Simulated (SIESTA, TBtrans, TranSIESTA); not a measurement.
# Transport through two Ir(100) faces with their outer planes 2.6 Å apart, first of a series, part 2 of 2

Aim: the trend of the conductance over a series that starts from two Ir(100) faces with their outer planes 2.6 Å apart. The current runs along the third cell vector; the first and last atoms are layers of the leads.

SIESTA 5.4.2, TranSIESTA 5.4.2 and TBtrans 5.4.2; LDA, numerical atomic orbitals (SZP), PseudoDojo norm-conserving files converted to PSML; Green functions with half-infinite leads (the session's first sound run).

So far, conductance (G₀): step 4 (T(E) at 0 V, case gap 2.6 Å) 1.20; step 6 (another cell, case gap 3.1 Å) 0.771; step 8 (another cell, case gap 3.6 Å) 0.586; step 10 (another cell, case gap 4.1 Å) 0.362.

### 12. Transmission at zero bias, case gap 4.6 Å

This step: LDA, numerical atomic orbitals (SZP), PseudoDojo norm-conserving files converted to PSML; open system by non-equilibrium Green functions (TBtrans 5.4.2).

Input file TBT.fdf:

```
TS.Voltage 0 eV
%block TBT.k
  18 0 0 0.0
  0 18 0 0.0
  0 0 1 0.0
%endblock TBT.k
%block TBT.Contour.line
  from -1.02 eV to 1.02 eV
  delta 0.04 eV
  method mid-rule
%endblock TBT.Contour.line
TBT.T.Bulk true
TBT.DOS.Gf true
TBT.T.Eig 0
TBT.Elecs.Eta 0.0001 eV
%include DEV.fdf
```

Command:

```sh
OMP_NUM_THREADS=1 mpirun -n 4 tbtrans TBT.fdf > s4.tbt0.out
```

Run time: 36 s. Hardware: 4 MPI ranks of Arm Neoverse V2, shared host; peak memory 0.2 GiB.

One spin. The transmission by energy, zero at the Fermi level:

```csv
energy (eV),transmission
-1.000,0.111
-0.960,0.128
-0.880,0.188
-0.840,0.174
-0.800,0.157
-0.760,0.169
-0.720,0.166
-0.680,0.168
-0.640,0.168
-0.560,0.178
-0.520,0.173
-0.440,0.144
-0.400,0.163
-0.360,0.145
-0.280,0.146
-0.240,0.163
-0.200,0.150
-0.120,0.140
-0.080,0.118
-0.040,0.115
0.000,0.117
0.040,0.120
0.080,0.111
0.120,0.123
0.200,0.0966
0.240,0.0957
0.280,0.102
0.360,0.0934
0.400,0.0892
0.440,0.0880
0.520,0.0829
0.560,0.0834
0.640,0.0839
0.680,0.0795
0.720,0.0731
0.800,0.0691
0.840,0.0712
0.880,0.0727
0.960,0.0700
1.000,0.0713
```

The conductance is 0.118 G0, 0.098 times that of the case gap 2.6 Å. Per area that is a resistance of 0.00822 Ω µm², or 7.74 fΩ m² once the contact resistance of the lead's 2.011 channels (thermal mean) is taken off.

### 13. Self-consistent junction, 0 V, case gap 5.2 Å

This step: LDA, numerical atomic orbitals (SZP), PseudoDojo norm-conserving files converted to PSML; open system by non-equilibrium Green functions (TranSIESTA 5.4.2).

Changed here: gap 5.2 Å.

Input file DEV.fdf:

```
SystemLabel DEV
NumberOfAtoms 12
NumberOfSpecies 1
%block ChemicalSpeciesLabel
  1 77 Ir
%endblock ChemicalSpeciesLabel
LatticeConstant 1.0 Ang
%block LatticeVectors
  2.736503 0.000000 0.000000
  0.000000 2.736503 0.000000
  0.000000 0.000000 26.485000
%endblock LatticeVectors
AtomicCoordinatesFormat Ang
%block AtomicCoordinatesAndAtomicSpecies
  0.000000 0.000000 0.967500 1
  1.368252 1.368252 2.902500 1
  0.000000 0.000000 4.837500 1
  1.368252 1.368252 6.772500 1
  0.000000 0.000000 8.707500 1
  1.368252 1.368252 10.642500 1
  0.000000 0.000000 15.842500 1
  1.368252 1.368252 17.777500 1
  0.000000 0.000000 19.712500 1
  1.368252 1.368252 21.647500 1
  0.000000 0.000000 23.582500 1
  1.368252 1.368252 25.517500 1
%endblock AtomicCoordinatesAndAtomicSpecies
XC.Functional LDA
XC.Authors PW92
PAO.BasisSize SZP
PAO.EnergyShift 0.01 Ry
PAO.SplitNorm 0.15
Mesh.Cutoff 300 Ry
ElectronicTemperature 300 K
Spin non-polarized
MaxSCFIterations 200
SCF.MustConverge true
SCF.DM.Tolerance 0.002
SCF.H.Tolerance 0.03 eV
TS.SCF.DM.Tolerance 0.0001
TS.SCF.H.Tolerance 2.205e-04 Ry
SCF.Mixer.Method Pulay
SCF.Mixer.Weight 0.05
SCF.Mixer.History 10
WriteMullikenPop 1
%block kgrid.MonkhorstPack
  10 0 0 0.0
  0 10 0 0.0
  0 0 2 0.0
%endblock kgrid.MonkhorstPack
%block TS.Elecs
  Left
  Right
%endblock TS.Elecs
%block TS.Elec.Left
  HS ELEC.TSHS
  DM-init bulk
  chemical-potential Left
  semi-inf-direction -A3
  electrode-position 1
  bulk true
  Eta 0.0001 eV
  Out-of-core true
  tbt.Out-of-core false
%endblock TS.Elec.Left
%block TS.Elec.Right
  HS ELEC.TSHS
  DM-init bulk
  chemical-potential Right
  semi-inf-direction +A3
  electrode-position end -1
  bulk true
  Eta 0.0001 eV
  Out-of-core true
  tbt.Out-of-core false
%endblock TS.Elec.Right
%block TS.ChemPots
  Left
  Right
%endblock TS.ChemPots
%block TS.ChemPot.Left
  mu V/2
  contour.eq
    begin
      C-Left
      T-Left
    end
%endblock TS.ChemPot.Left
%block TS.Contour.C-Left
  part circle
  from -120.0 eV + V/2 to -10 kT + V/2
  points 40
  method g-legendre
%endblock TS.Contour.C-Left
%block TS.Contour.T-Left
  part tail
  from prev to inf
  points 10
  method g-fermi
%endblock TS.Contour.T-Left
%block TS.ChemPot.Right
  mu -V/2
  contour.eq
    begin
      C-Right
      T-Right
    end
%endblock TS.ChemPot.Right
%block TS.Contour.C-Right
  part circle
  from -120.0 eV - V/2 to -10 kT - V/2
  points 40
  method g-legendre
%endblock TS.Contour.C-Right
%block TS.Contour.T-Right
  part tail
  from prev to inf
  points 10
  method g-fermi
%endblock TS.Contour.T-Right
TS.Elecs.Neglect.Principal true
TS.Contours.Eq.Pole 2.5 eV
%block TS.Contours.nEq
  neq
%endblock TS.Contours.nEq
%block TS.Contour.nEq.neq
  part line
  from -|V|/2 - 5 kT to |V|/2 + 5 kT
  delta 0.02 eV
  method mid-rule
%endblock TS.Contour.nEq.neq
Diag.ParallelOverK true
SaveElectrostaticPotential true
DM.UseSaveDM true
SolutionMethod transiesta
TS.Voltage 0 eV
TS.SCF.dQ.Converge false
TS.Contours.nEq.Eta 0.005 eV
```

Command:

```sh
OMP_NUM_THREADS=1 mpirun -n 4 siesta DEV.fdf > s5.scf0.out
```

The job ended after 39 s (4 MPI ranks; peak memory 0.74 GiB).

The open region is not held to a fixed charge; it ends 0.0035 electron under neutrality, which is small. The largest force on an atom between the electrode layers and over 3 Å from them is 2.6 eV/Å, so this geometry lies well off its minimum at this level.

### 14. Transmission at zero bias, case gap 5.2 Å

This step: LDA, numerical atomic orbitals (SZP), PseudoDojo norm-conserving files converted to PSML; open system by non-equilibrium Green functions (TBtrans 5.4.2).

TBT.fdf is that of step 12.

Command:

```sh
OMP_NUM_THREADS=1 mpirun -n 4 tbtrans TBT.fdf > s5.tbt0.out
```

The job ended after 36 s (4 MPI ranks; peak memory 0.21 GiB).

One spin. Table of transmission by energy, zero at the Fermi level:

```csv
energy (eV),transmission
-1.000,0.00290
-0.920,0.00365
-0.880,0.00579
-0.800,0.00503
-0.720,0.00541
-0.640,0.00526
-0.600,0.00518
-0.560,0.0168
-0.520,0.00634
-0.440,0.0213
-0.360,0.00615
-0.320,0.00549
-0.240,0.00466
-0.160,0.00384
-0.120,0.00450
-0.040,0.00501
0.000,0.00925
0.040,0.00758
0.120,0.00364
0.160,0.00333
0.240,0.00320
0.320,0.00414
0.360,0.00651
0.400,0.00672
0.440,0.00566
0.520,0.00394
0.600,0.00463
0.640,0.00316
0.720,0.00248
0.800,0.00234
0.880,0.00259
0.920,0.00264
1.000,0.00254
```

The conductance is 0.00696 G0, 0.0058 times that of the case gap 2.6 Å. That is a thermal mean; T at the Fermi level itself gives 0.00925 G0, and T(E) is not smooth near it. Per area that is a resistance of 0.139 Ω µm².

### 15. The series together

Results by setting:

```csv
case,conductance (G₀)
gap 2.6 Å,1.196
gap 3.1 Å,0.7708
gap 3.6 Å,0.5862
gap 4.1 Å,0.3618
gap 4.6 Å,0.1175
gap 5.2 Å,0.006959
```

The runs together. The transmission by energy, zero at the Fermi level:

```csv
energy (eV),gap 2.6 Å,gap 3.1 Å,gap 3.6 Å,gap 4.1 Å,gap 4.6 Å,gap 5.2 Å
-1.000,0.771,0.395,0.296,0.262,0.111,0.00290
-0.920,0.867,0.455,0.384,0.286,0.156,0.00365
-0.800,0.876,0.570,0.409,0.317,0.157,0.00503
-0.680,0.930,0.542,0.413,0.290,0.168,0.00570
-0.600,0.983,0.591,0.392,0.273,0.139,0.00518
-0.520,0.974,0.591,0.385,0.311,0.173,0.00634
-0.400,0.907,0.551,0.424,0.316,0.163,0.00795
-0.280,0.994,0.641,0.496,0.337,0.146,0.00503
-0.200,0.990,0.633,0.485,0.377,0.150,0.00408
-0.120,1.06,0.681,0.554,0.372,0.140,0.00450
0.000,1.19,0.765,0.580,0.348,0.117,0.00925
0.120,1.29,0.846,0.594,0.323,0.123,0.00364
0.200,1.35,0.920,0.627,0.320,0.0966,0.00323
0.280,1.28,0.879,0.594,0.307,0.102,0.00310
0.400,1.30,0.851,0.574,0.294,0.0892,0.00672
0.440,1.33,0.855,0.571,0.293,0.0880,0.00566
0.520,1.31,0.872,0.569,0.274,0.0829,0.00394
0.600,1.22,0.805,0.550,0.273,0.0865,0.00463
0.680,1.33,0.821,0.501,0.252,0.0795,0.00269
0.720,1.35,0.836,0.503,0.258,0.0731,0.00248
0.800,1.22,0.716,0.451,0.230,0.0691,0.00234
0.920,1.06,0.690,0.452,0.240,0.0746,0.00264
1.000,0.944,0.632,0.420,0.228,0.0713,0.00254
```

### 16. The series

This step: conductance over a series of junctions (SIESTA post-processed).

The members are gathered to read the trend.

The conductance by gap:

```csv
gap (Å),"conductance (G0 = 2e²/h, a cell)"
2.60,1.20
3.10,0.771
3.60,0.586
4.10,0.362
4.60,0.118
5.20,0.00696
```

### 17. Results

```yaml
conductance_gap_2p6_a: 1.20 G₀
conductance_gap_5p2_a: 0.00696 G₀
```

What this shows: The conductance goes from 1.20 to 0.00696 G0 as the gap goes from 2.6 to 5.2 Å, falling at every step. Past the first member it decays as exp(−βx) with β = 2.15 per Å on average, but the local slope grows steadily, from 0.55 to 4.7. By hand from the second and last members: ln(0.771 / 0.00696) / (5.2 − 3.1) = 2.24. At the widest members the two faces are nearly out of reach of each other's confined orbitals, so the last points fall too fast. In the case gap 2.6 Å the junction passes 59 % of what the lead's channels allow. The geometry stands as built, unrelaxed; at zero bias the first case bears forces up to 0.66 eV/Å on atoms away from the electrode layers. In the case gap 5.2 Å T(E) doesn't run one way near the Fermi level; it lies from 0.0050 to 0.0093 within 0.08 eV. The transverse mesh and the energy step were not refined, so the conductance is not shown to be converged. TranSIESTA warns that the electrodes have fewer than the 20 k-points along the current that it recommends. Spin-orbit coupling is left out. Of the session's 19 records, 5 are not shown: repeated electrode runs and relaxations, cycles of the same form as earlier ones, some side tests of settings, or summaries that rest on unsound runs.

[Logs are printed without paths, hosts, clocks, repeated set-up lines and the standing remarks that a program may print on its own settings, such as how far it seeks lower states.]

[Hosts, paths, dates, database ids (printed as entryN), source tags and the programs' standing remarks are cut or masked in the printed files.]
